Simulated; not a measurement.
## Simulated STM of Au(100)-(3x1)-C, top site

Aim: Tersoff-Hamann images and vacuum spectra of Au(100)-(3x1)-C, top site.

Method: plane-wave DFT, PBE-D3(BJ), built-in PAW, in the first sound run; inputs show where later runs differ.

### Step 1. Set-up

The cell holds 13 atoms: 12 Au and 1 C. Cell: a = 8.655 Å, b = 2.885 Å, c = 25.282 Å, α = 90.0°, β = 90.0°, γ = 90.0°. Vacuum lies along c.

### Step 2. Relaxation

The structure is relaxed first, because levels and dipoles at a surface follow the positions of the outer atoms.

File input.yaml:

```yaml
crystal:
  lattice:
    - [8.6549870017, 0.0, 0.0]
    - [0.0, 2.8849956672, 0.0]
    - [0.0, 0.0, 25.2819842738]
  atoms:
    - { symbol: Au, position: [0.16666667, 0.5, 0.3362077876] }
    - { symbol: Au, position: [0.5, 0.5, 0.3362077876] }
    - { symbol: Au, position: [0.83333333, 0.5, 0.3362077876] }
    - { symbol: Au, position: [0.0, 0.0, 0.4168976567] }
    - { symbol: Au, position: [0.33333333, 0.0, 0.4168976567] }
    - { symbol: Au, position: [0.66666667, 0.0, 0.4168976567] }
    - { symbol: Au, position: [0.16666667, 0.5, 0.4975875257] }
    - { symbol: Au, position: [0.5, 0.5, 0.4975875257] }
    - { symbol: Au, position: [0.83333333, 0.5, 0.4975875257] }
    - { symbol: Au, position: [0.0, 0.0, 0.5782773948] }
    - { symbol: Au, position: [0.33333333, 0.0, 0.5782773948] }
    - { symbol: Au, position: [0.66666667, 0.0, 0.5782773948] }
    - { symbol: C, position: [0.0, 0.0, 0.6637922124] }
kpoints:
  mp_grid: { grid: [4, 10, 1] }
hamiltonian:
  xc: pbe
  dispersion: d3bj
scf:
  occupations: { method: fermi_dirac, width: 0.1 }
  convergence: { dr2_threshold: 1.0e-08 }
efield:
  axis: 3
  dipole_correction: true
  ramp_position: 0.97
  ramp_width: 0.06
relax:
  f_tol: 0.015
  max_steps: 90
  constraints: [{ sites: [0, 1, 2, 3, 4, 5] }]
output:
  write_potential: true
  write_density: true
  volumetric_format: npy
```

The run is started by

```console
$ dft run input.yaml --threads 4 --pin off --max-ram 12288MiB --backend cpu --events-out ev --progress --plain --runs-dir out
```

Numbers of over 12 decimals in the logs are rounded to 6 here.

What it wrote:

```text
Engine: dft, aarch64-unknown-linux-gnu
Pseudopotentials: kind: paw
Pseudopotential: Au, paw, valence charge 19, recommended cutoff 420 eV (normal), Au.paw
Pseudopotential: C, paw, valence charge 4, recommended cutoff 420 eV (normal), C.paw
Functional definition: PBE
  parameter kappa = 0.804
  parameter beta = 0.066725
  exchange = pbe_x(kappa = kappa, mu = beta*pi^2/3)
  correlation = pbe_c(beta = beta)
Crystal: 13 atoms, lattice volume = 631.281 Å³
Basis set: ecut = 420 eV, 12321 PW (Γ), exchange–correlation on 120×40×360 points (8 copies of the dense FFT grid, shifted against one another)
Bands: 140, of which v1, the nominal top of the filled ones, is band 116 counted from 1 (115 counted from 0)
Symmetry: 4 space group operations
Space group: Pmm2 (ITA 25), of the structure as read, at distance tolerance 8.6e-5 Å
k-points: 18 of 40
Non-local potential: Au, projectors of the file, l = 0: 3, l = 1: 2, l = 2: 2, l = 3: 1
Non-local potential: C, projectors of the file, l = 0: 2, l = 1: 2, l = 2: 1
PAW form: soft (Blöchl's): semilocal exchange-correlation on the pseudo side does not see the compensation charge
PAW one-centre angular grid: Au, 590 points (default); XC on 64 Gauss nodes
PAW one-centre angular grid: C, 110 points (default); XC on 64 Gauss nodes
Initial density: superposition of atomic densities (neutral atoms: chi_scale 0, normalization atom), corrected by the library's trained network
Initial wavefunctions: pseudopotential atomic-orbital guess
Functional: x = pbe(κ = 0.804, μ = 0.219515), c = pbe(β = 0.066725)
SCF iter   1: F=—  HF=-158040.481667 eV  |F-HF|=—  |Δ(HF+E_count)|=         —  Δρ=2.71e-3  dr2=4.96e-1  ethr=1.77e-3  p=-0.158 e·Å  D=-4.53e-2 V/Å  ΔV_dip=1.14 eV  dr2_dipole=1.67e-1  V_vac-E_F(+/−)=5.84/4.69 eV  ⟨swp⟩=7.7  Hψ=10877  notcnv=0  defer=134
efield: sawtooth ramp at fractional position 0.9700 (set: `efield.ramp_position`, or a place that a band, a saddle search or an elastic batch's reference lends), width 0.0600; the density the first Hamiltonian is built on has a dipole p = -0.158 e·Å; the dipole correction subtracts the counter field D = -4.53e-2 V/Å, which shifts the + side's vacuum level by +1.14 eV against the − side's; the planar-averaged density in the ramp window peaks in size at 9.5e-6 e/Å³
preconditioner: auto → LDOS  [metal: Δε(μ)=0.037 eV  Ē_g=8.555 eV  σ=0.100 eV  W_gap=0.09  n_scr=114 (ndim 8)  ℏωp=17.2 eV  f_vac=0.599  D(μ)=5.76/eV (n_scr^D=28)  β→1.0]
SCF iter   2: F=—  HF=-158040.482688 eV  |F-HF|=—  |Δ(HF+E_count)|=   1.02e-3  Δρ=1.80e-3  dr2=7.83e-2  ethr=2.14e-4  p=-0.088 e·Å  D=-2.53e-2 V/Å  ΔV_dip=0.64 eV  dr2_dipole=6.44e-3  V_vac-E_F(+/−)=5.81/5.17 eV  ⟨swp⟩=2.3  Hψ=3968  notcnv=0  defer=185
SCF iter   3: F=—  HF=-158040.472357 eV  |F-HF|=—  |Δ(HF+E_count)|=   1.03e-2  Δρ=6.83e-4  dr2=6.72e-3  ethr=3.38e-5  p=-0.106 e·Å  D=-3.03e-2 V/Å  ΔV_dip=0.77 eV  dr2_dipole=5.51e-4  V_vac-E_F(+/−)=5.80/5.04 eV  ⟨swp⟩=2.0  Hψ=3669  notcnv=0  defer=185
SCF iter   4: F=—  HF=-158040.471025 eV  |F-HF|=—  |Δ(HF+E_count)|=   1.33e-3  Δρ=1.50e-4  dr2=2.97e-4  ethr=2.90e-6  p=-0.101 e·Å  D=-2.88e-2 V/Å  ΔV_dip=0.73 eV  dr2_dipole=5.66e-5  V_vac-E_F(+/−)=5.80/5.07 eV  ⟨swp⟩=2.7  Hψ=3957  notcnv=0  defer=185
SCF iter   5: F=—  HF=-158040.471026 eV  |F-HF|=—  |Δ(HF+E_count)|=   5.63e-7  Δρ=4.96e-5  dr2=2.61e-5  ethr=1.28e-7  p=-0.100 e·Å  D=-2.86e-2 V/Å  ΔV_dip=0.72 eV  dr2_dipole=5.13e-6  V_vac-E_F(+/−)=5.80/5.08 eV  ⟨swp⟩=2.4  Hψ=3869  notcnv=0  defer=185
SCF iter   6: F=—  HF=-158040.470958 eV  |F-HF|=—  |Δ(HF+E_count)|=   6.79e-5  Δρ=2.20e-5  dr2=4.96e-6  ethr=1.13e-8  p=-0.099 e·Å  D=-2.84e-2 V/Å  ΔV_dip=0.72 eV  dr2_dipole=7.79e-8  V_vac-E_F(+/−)=5.80/5.08 eV  ⟨swp⟩=2.2  Hψ=3678  notcnv=0  defer=185
SCF iter   7: F=—  HF=-158040.470583 eV  |F-HF|=—  |Δ(HF+E_count)|=   3.75e-4  Δρ=8.76e-6  dr2=6.62e-7  ethr=2.14e-9  p=-0.099 e·Å  D=-2.84e-2 V/Å  ΔV_dip=0.72 eV  dr2_dipole=7.28e-9  V_vac-E_F(+/−)=5.80/5.08 eV  ⟨swp⟩=2.0  Hψ=3746  notcnv=0  defer=172
SCF iter   8: F=—  HF=-158040.470584 eV  |F-HF|=—  |Δ(HF+E_count)|=   5.51e-7  Δρ=2.63e-6  dr2=5.49e-8  ethr=2.86e-10  p=-0.099 e·Å  D=-2.84e-2 V/Å  ΔV_dip=0.72 eV  dr2_dipole=4.43e-10  V_vac-E_F(+/−)=5.80/5.08 eV  ⟨swp⟩=2.0  Hψ=3602  notcnv=0  defer=169
SCF iter   9: F=-158040.470584 eV  HF=-158040.470584 eV  |F-HF|=2.44e-8  |Δ(HF+E_count)|=   1.03e-7  Δρ=1.10e-6  dr2=9.58e-9  ethr=4.31e-12  p=-0.099 e·Å  D=-2.84e-2 V/Å  ΔV_dip=0.72 eV  dr2_dipole=5.06e-11  V_vac-E_F(+/−)=5.80/5.08 eV  ⟨swp⟩=10.4  Hψ=18005  notcnv=0
SCF 1 converged in 9 iterations: F = -158040.470584 eV  dr2 = 9.58e-9
  greatest PAW one-centre occupation: 1.000 electrons in one spin orbital (limit 2), on the Au atom at site 9 (counted from 0), in its partial waves of l = 0
relax step   1: F+E_penalty+E_count = -158040.47058385 eV  Δ(F+E_penalty+E_count) = +0.000e0 eV  max|allowed force component| = 2.650e0 eV/Å  Δτ_max = 0.0000 Å  (9 SCF iters, accepted)
Initial density: handed on by an earlier stage of this run
Initial wavefunctions: those handed on with the density
iter 1 solved again at ethr=3.30e-4 eV; its pass at ethr=3.10e-3 eV (dr2=7.66e-1 eV) is discarded
SCF iter   1: F=—  HF=-158041.030858 eV  |F-HF|=—  |Δ(HF+E_count)|=         —  Δρ=8.86e-3  dr2=7.11e-1  ethr=3.30e-4  p=-0.099 e·Å  D=-2.84e-2 V/Å  ΔV_dip=0.72 eV  dr2_dipole=1.09e-2  V_vac-E_F(+/−)=5.78/5.07 eV  ⟨swp⟩=1.7  Hψ=9200  notcnv=0  defer=177
efield: sawtooth ramp at fractional position 0.9700 (set: `efield.ramp_position`, or a place that a band, a saddle search or an elastic batch's reference lends), width 0.0600; the density the first Hamiltonian is built on has a dipole p = -0.099 e·Å; the dipole correction subtracts the counter field D = -2.84e-2 V/Å, which shifts the + side's vacuum level by +0.72 eV against the − side's; the planar-averaged density in the ramp window peaks in size at 1.7e-5 e/Å³
preconditioner: auto → LDOS  [metal: Δε(μ)=0.089 eV  Ē_g=8.580 eV  σ=0.100 eV  W_gap=0.22  n_scr=114 (ndim 8)  ℏωp=17.2 eV  f_vac=0.596  D(μ)=5.66/eV (n_scr^D=28)  β→1.0]
SCF iter   2: F=—  HF=-158040.938334 eV  |F-HF|=—  |Δ(HF+E_count)|=   9.25e-2  Δρ=3.58e-3  dr2=2.03e-1  ethr=3.06e-4  p=-0.091 e·Å  D=-2.61e-2 V/Å  ΔV_dip=0.66 eV  dr2_dipole=2.80e-2  V_vac-E_F(+/−)=5.74/5.08 eV  ⟨swp⟩=2.3  Hψ=4445  notcnv=0  defer=177
SCF iter   3: F=—  HF=-158040.919563 eV  |F-HF|=—  |Δ(HF+E_count)|=   1.88e-2  Δρ=1.79e-3  dr2=3.57e-2  ethr=8.76e-5  p=-0.100 e·Å  D=-2.87e-2 V/Å  ΔV_dip=0.73 eV  dr2_dipole=3.18e-5  V_vac-E_F(+/−)=5.81/5.09 eV  ⟨swp⟩=2.1  Hψ=4677  notcnv=0  defer=179
[...]
SCF 3 converged in 10 iterations: F = -158040.923527 eV  dr2 = 3.47e-9
relax step   3: F+E_penalty+E_count = -158040.92352703 eV  Δ(F+E_penalty+E_count) = -1.147e-2 eV  max|allowed force component| = 1.061e0 eV/Å  Δτ_max = 0.1434 Å  (10 SCF iters, accepted)
[...]
relax step   4: F+E_penalty+E_count = -158040.95133966 eV  Δ(F+E_penalty+E_count) = -2.781e-2 eV  max|allowed force component| = 9.222e-2 eV/Å  Δτ_max = 0.1054 Å  (10 SCF iters, accepted)
[...]
relax step   5: F+E_penalty+E_count = -158040.95170374 eV  Δ(F+E_penalty+E_count) = -3.641e-4 eV  max|allowed force component| = 2.001e-2 eV/Å  Δτ_max = 0.0151 Å  (8 SCF iters, accepted)
SCF iter   1: F=—  HF=-158040.952263 eV  |F-HF|=—  |Δ(HF+E_count)|=         —  Δρ=1.66e-4  dr2=2.10e-4  ethr=1.52e-6  p=-0.096 e·Å  D=-2.74e-2 V/Å  ΔV_dip=0.69 eV  dr2_dipole=3.64e-5  V_vac-E_F(+/−)=5.78/5.08 eV  ⟨swp⟩=2.1  Hψ=4426  notcnv=0  defer=190
efield: sawtooth ramp at fractional position 0.9700 (set: `efield.ramp_position`, or a place that a band, a saddle search or an elastic batch's reference lends), width 0.0600; the density the first Hamiltonian is built on has a dipole p = -0.096 e·Å; the dipole correction subtracts the counter field D = -2.74e-2 V/Å, which shifts the + side's vacuum level by +0.69 eV against the − side's; the planar-averaged density in the ramp window peaks in size at 1.3e-5 e/Å³
preconditioner: auto → LDOS  [metal: Δε(μ)=0.028 eV  Ē_g=8.664 eV  σ=0.100 eV  W_gap=0.07  n_scr=114 (ndim 8)  ℏωp=17.2 eV  f_vac=0.598  D(μ)=5.38/eV (n_scr^D=26)  β→1.0]
SCF iter   2: F=—  HF=-158040.952285 eV  |F-HF|=—  |Δ(HF+E_count)|=   2.25e-5  Δρ=5.15e-5  dr2=5.74e-5  ethr=9.06e-8  p=-0.096 e·Å  D=-2.74e-2 V/Å  ΔV_dip=0.69 eV  dr2_dipole=8.33e-6  V_vac-E_F(+/−)=5.78/5.08 eV  ⟨swp⟩=2.0  Hψ=4793  notcnv=0  defer=190
SCF iter   3: F=—  HF=-158040.952258 eV  |F-HF|=—  |Δ(HF+E_count)|=   2.74e-5  Δρ=2.47e-5  dr2=8.60e-6  ethr=2.48e-8  p=-0.096 e·Å  D=-2.75e-2 V/Å  ΔV_dip=0.69 eV  dr2_dipole=1.96e-7  V_vac-E_F(+/−)=5.78/5.08 eV  ⟨swp⟩=2.4  Hψ=4270  notcnv=0  defer=190
SCF iter   4: F=—  HF=-158040.951800 eV  |F-HF|=—  |Δ(HF+E_count)|=   4.58e-4  Δρ=5.08e-6  dr2=3.05e-7  ethr=3.71e-9  p=-0.096 e·Å  D=-2.75e-2 V/Å  ΔV_dip=0.69 eV  dr2_dipole=2.12e-8  V_vac-E_F(+/−)=5.78/5.08 eV  ⟨swp⟩=3.0  Hψ=4205  notcnv=0  defer=190
SCF iter   5: F=—  HF=-158040.951800 eV  |F-HF|=—  |Δ(HF+E_count)|=   6.08e-8  Δρ=2.01e-6  dr2=4.99e-8  ethr=1.31e-10  p=-0.096 e·Å  D=-2.75e-2 V/Å  ΔV_dip=0.69 eV  dr2_dipole=6.11e-10  V_vac-E_F(+/−)=5.78/5.08 eV  ⟨swp⟩=2.3  Hψ=4120  notcnv=0  defer=190
SCF iter   6: F=—  HF=-158040.951800 eV  |F-HF|=—  |Δ(HF+E_count)|=   4.30e-8  Δρ=9.48e-7  dr2=1.42e-8  ethr=4.31e-12  p=-0.096 e·Å  D=-2.75e-2 V/Å  ΔV_dip=0.69 eV  dr2_dipole=1.14e-9  V_vac-E_F(+/−)=5.78/5.08 eV  ⟨swp⟩=10.1  Hψ=17421  notcnv=0
SCF iter   7: F=-158040.951800 eV  HF=-158040.951800 eV  |F-HF|=2.44e-9  |Δ(HF+E_count)|=   1.41e-8  Δρ=3.68e-7  dr2=1.82e-9  ethr=4.31e-12  p=-0.096 e·Å  D=-2.75e-2 V/Å  ΔV_dip=0.69 eV  dr2_dipole=1.58e-10  V_vac-E_F(+/−)=5.78/5.08 eV  ⟨swp⟩=9.2  Hψ=15691  notcnv=0
SCF 6 converged in 7 iterations: F = -158040.951800 eV  dr2 = 1.82e-9
relax step   6: F+E_penalty+E_count = -158040.95179991 eV  Δ(F+E_penalty+E_count) = -9.617e-5 eV  max|allowed force component| = 7.875e-4 eV/Å  Δτ_max = 0.0032 Å  (7 SCF iters, accepted)
NSCF: frozen V_eff on 18 k-points
the band table was solved once a step of the walk had ended and its energy, with any forces and stress, was formed, with the checks that follow a solve (13116 applications of the Hamiltonian). They found nothing against the state; the energy, forces and stress were not computed again (output.eigenvalues in the input reference)
WARN: The output density's exchange-correlation potential varies sharply where the density is thin. Do not read a vacuum level from v_tot or v_xc, or from such a field of the output density. On a cell that repeats whose density bears no net charge and no dipole along the vacuum's axis use v_es (v_loc + v_h of the components); under efield.dipole_correction with no amplitude use v_es + v_field, which holds any externa [...]
SCF converged after 7 iterations
Free energy (F): -158040.951800 eV
Harris-Foulkes:  -158040.951800 eV  (|F-HF|=2.44e-9)
Internal energy: -158040.775006 eV  (E = F + TS)
E sigma→0 (E₀):  -158040.863403 eV
Entropy (-TS):   -0.176794 eV (-13.600 meV/atom)
Fermi energy:    3.188589 eV
Dipole field:    D = -0.027457 V/Å  (p = -0.095789 e·Å, saw-weighted, corrected)
Work function:   Φ+ = 5.7781 eV   Φ− = 5.0839 eV
Levels:          The Fermi level and band energies are counted from a zero that moves with the ramp; work functions are not
--- Per-component energies (eV) ---
  E_band       = -6423.821038
  E_kinetic    = 7326.596318
  E_local      = -388319.743553  (includes V_loc(G=0)·N_el)
  E_nonlocal   = 918.872744
  E_hartree    = 190674.787480
  E_xc         = -2774.302006
  E_vxc        = -3348.421315  (∫ρ·V_xc dr)
  E_paw        = -116578.369079  (= ΣΔE_a)
  E_vpaw       = -4344.646785  (= ΣTr[D̂ρ^β])
  E_aug_tail   = 0.017489  (compensation charges beyond the density's cutoff)
  E_efield     = 0.001315  (sawtooth field / dipole correction)
  E_vefield    = -6.061340  (∫n·V_field dr)
  E_ewald      = 150717.288691
  E_disp       = -5.924403  (pairwise vdW)
  E_smearing   = -0.176794  (= −TS)
  E_closure    = 0.000000  (closes the sum)
  Σ components = -158040.951800   (vs F -158040.951800, Δ=0.00e0)
--- Forces (eV/Å), atoms counted from 1 ---
  atom   1  Au    -0.00127902     0.00000000    -0.16359515
  atom   2  Au     0.00000000     0.00000000    -0.21222106
  atom   3  Au     0.00127902     0.00000000    -0.16359515
  atom   4  Au     0.00000000     0.00000000     0.15474385
  atom   5  Au    -0.02277711     0.00000000     0.19181747
  atom   6  Au     0.02277711     0.00000000     0.19181747
  atom   7  Au     0.00019357     0.00000000     0.00022918
  atom   8  Au     0.00000000     0.00000000    -0.00078752
  atom   9  Au    -0.00019357     0.00000000     0.00022918
  atom  10  Au     0.00000000     0.00000000     0.00009415
  atom  11  Au     0.00003742     0.00000000     0.00041503
  atom  12  Au    -0.00003742     0.00000000     0.00041503
  atom  13  C      0.00000000     0.00000000     0.00045051
  max |Σ_I F_I| component: 1.30e-5 eV/Å
--- Band table (eV; the first three rows and the last of 18) ---
  k-point 0: bands = [... 112 lower, 1.2861, 1.3113, 1.3529, 1.3987, 1.9357, 2.3588, 2.6819, 3.7889, ... 20 higher]
  k-point 1: bands = [... 112 lower, 1.2207, 1.3258, 1.3346, 1.4167, 2.2596, 2.6980, 3.0686, 3.8876, ... 20 higher]
  k-point 2: bands = [... 112 lower, 1.3810, 1.4360, 1.8164, 1.8213, 2.8716, 3.2982, 3.8392, 4.1612, ... 20 higher]
  k-point 17: bands = [... 112 lower, 3.5486, 3.6241, 3.8113, 3.8441, 4.3331, 4.4708, 4.4721, 4.8051, ... 20 higher]
--- Relaxed structure (6 steps of the walk, 6 accepted, 0 SCFs on fresh bases) ---
  F+E_penalty+E_count = -158040.95179991 eV   max|allowed force component| = 7.875e-4 eV/Å
  atoms:
    - { symbol: Au, position: [0.166667, 0.500000, 0.336208] }
    - { symbol: Au, position: [0.500000, 0.500000, 0.336208] }
    - { symbol: Au, position: [0.833333, 0.500000, 0.336208] }
    - { symbol: Au, position: [0.0, 0.0, 0.416898] }
    - { symbol: Au, position: [0.333333, 0.0, 0.416898] }
    - { symbol: Au, position: [0.666667, 0.0, 0.416898] }
    - { symbol: Au, position: [0.163876, 0.500000, 0.499689] }
    - { symbol: Au, position: [0.500000, 0.500000, 0.498634] }
    - { symbol: Au, position: [0.836124, 0.500000, 0.499689] }
    - { symbol: Au, position: [0.0, 0.0, 0.586486] }
    - { symbol: Au, position: [0.336402, 0.0, 0.581287] }
    - { symbol: Au, position: [0.663598, 0.0, 0.581287] }
    - { symbol: C, position: [0.0, 0.0, 0.660759] }
```

The job ended after 3.8 min (4 threads of Arm Neoverse V2, shared host; peak memory 2.4 GiB; 15 min of CPU time).

Relaxation path:

| step | energy less that of the first step (eV) | largest force component (eV/Å) |
| --- | --- | --- |
| 1 | 0.0000 | 2.6495 |
| 2 | -0.4415 | 0.9504 |
| 3 | -0.4529 | 1.0609 |
| 4 | -0.4808 | 0.0922 |
| 5 | -0.4811 | 0.0200 |
| 6 | -0.4812 | 0.0008 |

Forces are held to the 4 operations that the run works with; a distortion that breaks them can't arise in this run.

The atoms that moved most (Å):

| atom | dx | dy | dz | length |
| --- | --- | --- | --- | --- |
| Au10 | 0.000 | 0.000 | 0.208 | 0.208 |
| Au11 | 0.027 | 0.000 | 0.076 | 0.081 |
| Au12 | -0.027 | 0.000 | 0.076 | 0.081 |
| C13 | 0.000 | 0.000 | -0.077 | 0.077 |
| Au7 | -0.024 | 0.000 | 0.053 | 0.058 |
| Au9 | 0.024 | 0.000 | 0.053 | 0.058 |
| Au8 | 0.000 | 0.000 | 0.026 | 0.026 |

Numbers from this step:

```yaml
energy_at_zero_smearing: -158040.8634 eV
work_function_upper_face: 5.778 eV
work_function_lower_face: 5.084 eV
dipole_along_the_normal: -0.09579 e·Å
step_between_the_vacuum_levels: 0.6942 eV
```

The relaxation took 6 steps and lowered the energy by 0.48 eV; the largest force on the free atoms ends at 7.9e-4 eV/Å.

The work function of the upper face is 5.78 eV.

(Continued in part 2 of 4.)

[Logs are printed without paths, hosts, clocks, repeated set-up lines and the standing remarks that a program may print on its own settings, such as how far it seeks lower states.]

[Hosts, paths, dates, database ids (printed as entryN), source tags and the programs' standing remarks are cut or masked in the printed files.]
